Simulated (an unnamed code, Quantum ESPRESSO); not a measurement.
# Ta(110), 4 layers, one monolayer of F on longbridge sites against a metal electrode, part 3 of 6

Aim: potential against charge for Ta(110), 4 layers, one monolayer of F on longbridge sites facing a metal electrode, and the capacitance that follows.

Quantum ESPRESSO 7.5; plane-wave DFT, PBE, GBRV ultrasoft pseudopotentials; geometry by the unnamed code with PAW datasets.

So far. Step 3 (Self-consistent run: charge -0.0232 e): Inside the slab this potential holds the local part of the pseudopotentials, which can be repulsive at the nuclei; only its value in the vacuum has a meaning of its own. Step 3 (Self-consistent run: charge -0.0232 e): Gauss's law asks for a slope of 180.95 q/A = -0.542 eV/Å in the gap; the run gives -0.542.

### Step 4. Ground state: charge -0.0116 e

The charge is stepped; where the run before has converged, its density is the start.

Input file q1.in:

```
&control
  prefix = 'q1'
  outdir = './out'
  pseudo_dir = './pseudo'
  calculation = 'scf'
  tprnfor = .true.
/
&system
  ibrav = 0
  nat = 5
  ntyp = 2
  ecutwfc = 40
  ecutrho = 200
  occupations = 'smearing'
  smearing = 'mv'
  degauss = 0.02
  assume_isolated = 'esm'
  esm_bc = 'bc3'
  tot_charge = -0.0116
/
&electrons
  conv_thr = 1e-08
  mixing_beta = 0.4
  electron_maxstep = 120
  mixing_mode = 'local-TF'
  startingpot = 'file'
/
ATOMIC_SPECIES
  Ta  180.9479  ta_pbe_v1.uspp.F.UPF
  F   18.9984  f_pbe_v1.4.uspp.F.UPF
CELL_PARAMETERS angstrom
  2.34052344570000 -1.65500000000000 0.00000000000000
  2.34052344570000 1.65500000000000 0.00000000000000
  0.00000000000000 0.00000000000000 25.02157033720000
ATOMIC_POSITIONS crystal
  Ta  0.000000000000 0.000000000000 -0.120834572124
  Ta  0.500000000000 0.500000000000 -0.027294342124
  Ta  0.000000000000 0.000000000000 0.065994421090
  Ta  0.500000000000 0.500000000000 0.159249998255
  F   0.000000000000 0.000000000000 0.218606213433
K_POINTS automatic
  10 10 1 0 0 0
```

Started as:

```sh
cp -r out/q0.save out/q1.save
OMP_NUM_THREADS=1 mpirun -n 4 pw.x -nk 4 -in q1.in > q1.out
```

The log of the run:

```text
[banner, memory and clock lines left out]
Program PWSCF v.7.5 starts
[...]
Message from routine setup:
[...]
number of electrons       =        59.01
     number of Kohn-Sham states=           35
     kinetic-energy cutoff     =      40.0000  Ry
     charge density cutoff     =     200.0000  Ry
[...]
number of k points=    31  Marzari-Vanderbilt smearing, width (Ry)=  0.0200
[...]
Dense  grid:    62397 G-vectors     FFT dimensions: (  25,  25, 216)
[...]
The initial density is read from file :
[...]
negative rho (up, down):  3.923E-01 0.000E+00
     Starting wfcs are   56 randomized atomic wfcs
[...]
negative rho (up, down):  3.926E-01 0.000E+00
[...]
estimated scf accuracy    <       0.97632475 Ry
[...]
negative rho (up, down):  3.930E-01 0.000E+00
[...]
estimated scf accuracy    <       0.15324083 Ry
[...]
negative rho (up, down):  3.932E-01 0.000E+00
[...]
estimated scf accuracy    <       0.01121265 Ry
[...]
negative rho (up, down):  3.930E-01 0.000E+00
[...]
estimated scf accuracy    <       0.02190675 Ry
[...]
negative rho (up, down):  3.928E-01 0.000E+00
[...]
estimated scf accuracy    <       0.00852603 Ry
[...]
negative rho (up, down):  3.920E-01 0.000E+00
[...]
estimated scf accuracy    <       0.00215720 Ry
[...]
negative rho (up, down):  3.920E-01 0.000E+00
[...]
estimated scf accuracy    <       0.01026573 Ry
[...]
negative rho (up, down):  3.919E-01 0.000E+00
[...]
estimated scf accuracy    <       0.00641424 Ry
[...]
negative rho (up, down):  3.917E-01 0.000E+00
[...]
estimated scf accuracy    <       0.00116969 Ry
[...]
negative rho (up, down):  3.918E-01 0.000E+00
[...]
estimated scf accuracy    <       0.00148136 Ry
[...]
negative rho (up, down):  3.918E-01 0.000E+00
[...]
estimated scf accuracy    <       0.00009446 Ry
[...]
negative rho (up, down):  3.919E-01 0.000E+00
[...]
estimated scf accuracy    <       0.00028409 Ry
[...]
negative rho (up, down):  3.921E-01 0.000E+00
[...]
estimated scf accuracy    <       0.00005242 Ry
[...]
negative rho (up, down):  3.921E-01 0.000E+00
[...]
estimated scf accuracy    <       0.00027891 Ry
[...]
negative rho (up, down):  3.923E-01 0.000E+00
[...]
estimated scf accuracy    <       0.00009287 Ry
[...]
negative rho (up, down):  3.922E-01 0.000E+00
[...]
estimated scf accuracy    <       0.00003685 Ry
[...]
negative rho (up, down):  3.923E-01 0.000E+00
[...]
estimated scf accuracy    <       0.00002259 Ry
[...]
negative rho (up, down):  3.923E-01 0.000E+00
[...]
estimated scf accuracy    <       0.00001929 Ry
[...]
negative rho (up, down):  3.922E-01 0.000E+00
[...]
estimated scf accuracy    <       0.00002069 Ry
[...]
negative rho (up, down):  3.923E-01 0.000E+00
[...]
estimated scf accuracy    <       0.00001950 Ry
[...]
negative rho (up, down):  3.923E-01 0.000E+00
[...]
estimated scf accuracy    <       0.00000250 Ry
[...]
negative rho (up, down):  3.923E-01 0.000E+00
[...]
estimated scf accuracy    <       0.00000127 Ry
[...]
negative rho (up, down):  3.924E-01 0.000E+00
[...]
estimated scf accuracy    <       0.00000027 Ry
[...]
negative rho (up, down):  3.924E-01 0.000E+00
[...]
estimated scf accuracy    <       0.00000083 Ry
[...]
negative rho (up, down):  3.924E-01 0.000E+00
[...]
estimated scf accuracy    <       0.00000027 Ry
[...]
negative rho (up, down):  3.924E-01 0.000E+00
[...]
estimated scf accuracy    <       0.00000004 Ry
[...]
negative rho (up, down):  3.924E-01 0.000E+00
[...]
estimated scf accuracy    <       0.00000001 Ry
[...]
negative rho (up, down):  3.924E-01 0.000E+00
[...]
the Fermi energy is    -3.2995 ev
!    total energy              =    -616.11556874 Ry
     estimated scf accuracy    <          5.5E-09 Ry
     smearing contrib. (-TS)   =       0.00203789 Ry
     internal energy E=F+TS    =    -616.11760663 Ry
[...]
one-electron contribution =  -58207.69554117 Ry
     hartree contribution      =   29089.47194873 Ry
     xc contribution           =    -178.19527438 Ry
     ewald contribution        =   28680.30126020 Ry
     convergence has been achieved in  28 iterations
     negative rho (up, down):  3.924E-01 0.000E+00
[...]
Total force =     0.022208     Total SCF correction =     0.000357
[...]
```

This step gave:

| Item | Value |
| --- | --- |
| Fermi energy | -3.300 eV |
| vacuum line at the lower end of the cell, over the Fermi level | 4.815 eV |
| slope of the potential above | -0.2712 eV/Å |
| vacuum line at the upper end of the cell, over the Fermi level | 3.299 eV |

The electrode's potential over the Fermi level goes from 1.445 to 3.299 eV, the far face's from 4.813 to 4.815 eV.

### Step 5. Self-consistent run

q2.in is the input of step 4 with these lines changed:

```diff
@@ -1,3 +1,3 @@
 &control
-  prefix = 'q1'
+  prefix = 'q2'
   outdir = './out'
@@ -18,3 +18,3 @@
   esm_bc = 'bc3'
-  tot_charge = -0.0116
+  tot_charge = 0.0
 /
```

Started as:

```sh
cp -r out/q1.save out/q2.save
OMP_NUM_THREADS=1 mpirun -n 4 pw.x -nk 4 -in q2.in > q2.out
```

The log of the run:

```text
[banner, memory and clock lines left out]
Program PWSCF v.7.5 starts
[...]
Message from routine setup:
[...]
number of electrons       =        59.00
     number of Kohn-Sham states=           36
     kinetic-energy cutoff     =      40.0000  Ry
     charge density cutoff     =     200.0000  Ry
[...]
number of k points=    31  Marzari-Vanderbilt smearing, width (Ry)=  0.0200
[...]
Dense  grid:    62397 G-vectors     FFT dimensions: (  25,  25, 216)
[...]
The initial density is read from file :
[...]
negative rho (up, down):  3.923E-01 0.000E+00
     Starting wfcs are   56 randomized atomic wfcs
[...]
negative rho (up, down):  3.927E-01 0.000E+00
[...]
estimated scf accuracy    <       0.98284502 Ry
[...]
negative rho (up, down):  3.931E-01 0.000E+00
[...]
estimated scf accuracy    <       0.14920813 Ry
[...]
negative rho (up, down):  3.932E-01 0.000E+00
[...]
estimated scf accuracy    <       0.00956117 Ry
[...]
negative rho (up, down):  3.930E-01 0.000E+00
[...]
estimated scf accuracy    <       0.00765646 Ry
[...]
negative rho (up, down):  3.924E-01 0.000E+00
[...]
estimated scf accuracy    <       0.00276696 Ry
[...]
negative rho (up, down):  3.920E-01 0.000E+00
[...]
estimated scf accuracy    <       0.00306241 Ry
[...]
negative rho (up, down):  3.919E-01 0.000E+00
[...]
estimated scf accuracy    <       0.00087093 Ry
[...]
negative rho (up, down):  3.919E-01 0.000E+00
[...]
estimated scf accuracy    <       0.00252015 Ry
[...]
negative rho (up, down):  3.918E-01 0.000E+00
[...]
estimated scf accuracy    <       0.00055957 Ry
[...]
negative rho (up, down):  3.920E-01 0.000E+00
[...]
estimated scf accuracy    <       0.00007068 Ry
[...]
negative rho (up, down):  3.920E-01 0.000E+00
[...]
estimated scf accuracy    <       0.00011069 Ry
[...]
negative rho (up, down):  3.922E-01 0.000E+00
[...]
estimated scf accuracy    <       0.00002998 Ry
[...]
negative rho (up, down):  3.922E-01 0.000E+00
[...]
estimated scf accuracy    <       0.00000944 Ry
[...]
negative rho (up, down):  3.922E-01 0.000E+00
[...]
estimated scf accuracy    <       0.00003197 Ry
[...]
negative rho (up, down):  3.923E-01 0.000E+00
[...]
estimated scf accuracy    <       0.00002966 Ry
[...]
negative rho (up, down):  3.924E-01 0.000E+00
[...]
estimated scf accuracy    <       0.00000794 Ry
[...]
negative rho (up, down):  3.924E-01 0.000E+00
[...]
estimated scf accuracy    <       0.00000116 Ry
[...]
negative rho (up, down):  3.924E-01 0.000E+00
[...]
estimated scf accuracy    <       0.00000059 Ry
[...]
negative rho (up, down):  3.924E-01 0.000E+00
[...]
estimated scf accuracy    <       0.00000081 Ry
[...]
negative rho (up, down):  3.924E-01 0.000E+00
[...]
estimated scf accuracy    <       0.00000055 Ry
[...]
negative rho (up, down):  3.924E-01 0.000E+00
[...]
estimated scf accuracy    <       0.00000052 Ry
[...]
negative rho (up, down):  3.924E-01 0.000E+00
[...]
estimated scf accuracy    <       0.00000042 Ry
[...]
negative rho (up, down):  3.924E-01 0.000E+00
[...]
estimated scf accuracy    <       0.00000010 Ry
[...]
negative rho (up, down):  3.924E-01 0.000E+00
[...]
estimated scf accuracy    <       0.00000006 Ry
[...]
negative rho (up, down):  3.924E-01 0.000E+00
[...]
estimated scf accuracy    <       0.00000002 Ry
[...]
negative rho (up, down):  3.925E-01 0.000E+00
[...]
the Fermi energy is    -5.1559 ev
!    total energy              =    -616.11196546 Ry
     estimated scf accuracy    <          9.5E-09 Ry
     smearing contrib. (-TS)   =       0.00203008 Ry
     internal energy E=F+TS    =    -616.11399554 Ry
[...]
one-electron contribution =  -58199.67816431 Ry
     hartree contribution      =   29081.44835324 Ry
     xc contribution           =    -178.18544467 Ry
     ewald contribution        =   28680.30126020 Ry
     convergence has been achieved in  26 iterations
     negative rho (up, down):  3.925E-01 0.000E+00
[...]
Total force =     0.021661     Total SCF correction =     0.000753
[...]
```

Numbers from this step:

* Fermi energy: -5.156 eV
* vacuum line at the lower end of the cell, over the Fermi level: 4.808 eV
* slope of the potential above: 5.75e-5 eV/Å
* vacuum line at the upper end of the cell, over the Fermi level: 5.156 eV

The run needed 26 iterations to bring the estimated error under 1e-08 Ry.

The electrode's potential over the Fermi level goes from 3.299 to 5.156 eV, the far face's from 4.815 to 4.808 eV.

### Step 6. Ground state: charge 0.0116 e

q3.in is the input of step 5 with these lines changed:

```diff
@@ -1,3 +1,3 @@
 &control
-  prefix = 'q2'
+  prefix = 'q3'
   outdir = './out'
@@ -18,3 +18,3 @@
   esm_bc = 'bc3'
-  tot_charge = 0.0
+  tot_charge = 0.0116
 /
```

Started as:

```sh
cp -r out/q2.save out/q3.save
OMP_NUM_THREADS=1 mpirun -n 4 pw.x -nk 4 -in q3.in > q3.out
```

The log of the run:

```text
[banner, memory and clock lines left out]
Program PWSCF v.7.5 starts
[...]
Message from routine setup:
[...]
number of electrons       =        58.99
     number of Kohn-Sham states=           35
     kinetic-energy cutoff     =      40.0000  Ry
     charge density cutoff     =     200.0000  Ry
[...]
number of k points=    31  Marzari-Vanderbilt smearing, width (Ry)=  0.0200
[...]
Dense  grid:    62397 G-vectors     FFT dimensions: (  25,  25, 216)
[...]
The initial density is read from file :
[...]
negative rho (up, down):  3.924E-01 0.000E+00
     Starting wfcs are   56 randomized atomic wfcs
[...]
negative rho (up, down):  3.927E-01 0.000E+00
[...]
estimated scf accuracy    <       0.99694594 Ry
[...]
negative rho (up, down):  3.931E-01 0.000E+00
[...]
estimated scf accuracy    <       0.15481684 Ry
[...]
negative rho (up, down):  3.933E-01 0.000E+00
[...]
estimated scf accuracy    <       0.01112441 Ry
[...]
negative rho (up, down):  3.931E-01 0.000E+00
[...]
estimated scf accuracy    <       0.02213876 Ry
[...]
negative rho (up, down):  3.929E-01 0.000E+00
[...]
estimated scf accuracy    <       0.00847875 Ry
[...]
negative rho (up, down):  3.921E-01 0.000E+00
[...]
estimated scf accuracy    <       0.00207369 Ry
[...]
negative rho (up, down):  3.921E-01 0.000E+00
[...]
estimated scf accuracy    <       0.01004499 Ry
[...]
negative rho (up, down):  3.919E-01 0.000E+00
[...]
estimated scf accuracy    <       0.00640269 Ry
[...]
negative rho (up, down):  3.918E-01 0.000E+00
[...]
estimated scf accuracy    <       0.00111687 Ry
[...]
negative rho (up, down):  3.919E-01 0.000E+00
[...]
estimated scf accuracy    <       0.00182837 Ry
[...]
negative rho (up, down):  3.919E-01 0.000E+00
[...]
estimated scf accuracy    <       0.00023043 Ry
[...]
negative rho (up, down):  3.920E-01 0.000E+00
[...]
estimated scf accuracy    <       0.00010738 Ry
[...]
negative rho (up, down):  3.921E-01 0.000E+00
[...]
estimated scf accuracy    <       0.00001540 Ry
[...]
negative rho (up, down):  3.921E-01 0.000E+00
[...]
estimated scf accuracy    <       0.00031545 Ry
[...]
negative rho (up, down):  3.923E-01 0.000E+00
[...]
estimated scf accuracy    <       0.00003920 Ry
[...]
negative rho (up, down):  3.924E-01 0.000E+00
[...]
estimated scf accuracy    <       0.00002121 Ry
[...]
negative rho (up, down):  3.924E-01 0.000E+00
[...]
estimated scf accuracy    <       0.00001717 Ry
[...]
negative rho (up, down):  3.925E-01 0.000E+00
[...]
estimated scf accuracy    <       0.00000281 Ry
[...]
negative rho (up, down):  3.924E-01 0.000E+00
[...]
estimated scf accuracy    <       0.00000391 Ry
[...]
negative rho (up, down):  3.925E-01 0.000E+00
[...]
estimated scf accuracy    <       0.00000257 Ry
[...]
negative rho (up, down):  3.925E-01 0.000E+00
[...]
estimated scf accuracy    <       0.00000447 Ry
[...]
negative rho (up, down):  3.925E-01 0.000E+00
[...]
estimated scf accuracy    <       0.00000246 Ry
[...]
negative rho (up, down):  3.925E-01 0.000E+00
[...]
estimated scf accuracy    <       0.00000238 Ry
[...]
negative rho (up, down):  3.925E-01 0.000E+00
[...]
estimated scf accuracy    <       0.00000155 Ry
[...]
negative rho (up, down):  3.925E-01 0.000E+00
[...]
estimated scf accuracy    <       0.00000093 Ry
[...]
negative rho (up, down):  3.925E-01 0.000E+00
[...]
estimated scf accuracy    <       0.00000103 Ry
[...]
negative rho (up, down):  3.925E-01 0.000E+00
[...]
estimated scf accuracy    <       0.00000341 Ry
[...]
negative rho (up, down):  3.925E-01 0.000E+00
[...]
estimated scf accuracy    <       0.00000018 Ry
[...]
negative rho (up, down):  3.925E-01 0.000E+00
[...]
estimated scf accuracy    <       0.00000004 Ry
[...]
negative rho (up, down):  3.925E-01 0.000E+00
[...]
estimated scf accuracy    <       0.00000004 Ry
[...]
negative rho (up, down):  3.925E-01 0.000E+00
[...]
estimated scf accuracy    <       0.00000006 Ry
[...]
negative rho (up, down):  3.925E-01 0.000E+00
[...]
estimated scf accuracy    <       0.00000008 Ry
[...]
negative rho (up, down):  3.925E-01 0.000E+00
[...]
estimated scf accuracy    <       0.00000017 Ry
[...]
negative rho (up, down):  3.925E-01 0.000E+00
[...]
estimated scf accuracy    <       0.00000018 Ry
[...]
negative rho (up, down):  3.925E-01 0.000E+00
[...]
estimated scf accuracy    <       0.00000009 Ry
[...]
negative rho (up, down):  3.925E-01 0.000E+00
[...]
estimated scf accuracy    <       0.00000012 Ry
[...]
negative rho (up, down):  3.925E-01 0.000E+00
[...]
estimated scf accuracy    <       0.00000004 Ry
[...]
negative rho (up, down):  3.925E-01 0.000E+00
[...]
estimated scf accuracy    <       0.00000015 Ry
[...]
negative rho (up, down):  3.925E-01 0.000E+00
[...]
estimated scf accuracy    <       0.00000002 Ry
[...]
negative rho (up, down):  3.925E-01 0.000E+00
[...]
the Fermi energy is    -7.0182 ev
!    total energy              =    -616.10677663 Ry
     estimated scf accuracy    <          6.7E-09 Ry
     smearing contrib. (-TS)   =       0.00202240 Ry
     internal energy E=F+TS    =    -616.10879903 Ry
[...]
one-electron contribution =  -58191.67511300 Ry
     hartree contribution      =   29073.44048038 Ry
     xc contribution           =    -178.17542660 Ry
     ewald contribution        =   28680.30126020 Ry
     convergence has been achieved in  40 iterations
     negative rho (up, down):  3.925E-01 0.000E+00
[...]
Total force =     0.022343     Total SCF correction =     0.000310
[...]
```

Read from the output:

- Fermi energy: -7.018 eV
- vacuum line at the lower end of the cell, over the Fermi level: 4.818 eV
- slope of the potential above: 0.2713 eV/Å
- vacuum line at the upper end of the cell, over the Fermi level: 7.019 eV

The electrode's potential over the Fermi level goes from 5.156 to 7.019 eV, the far face's from 4.808 to 4.818 eV.

(Continued in part 4 of 6.)

[Logs are printed without paths, hosts, clocks, repeated set-up lines and the standing remarks that a program may print on its own settings, such as how far it seeks lower states.]

[Hosts, paths, dates, database ids (printed as entryN), source tags and the programs' standing remarks are cut or masked in the printed files.]

[Maps of the electrostatic potential energy from the unnamed code leave out the sawtooth potential of an applied field or a dipole correction, so their vacuum need not be flat; planar profiles and work functions include it.]
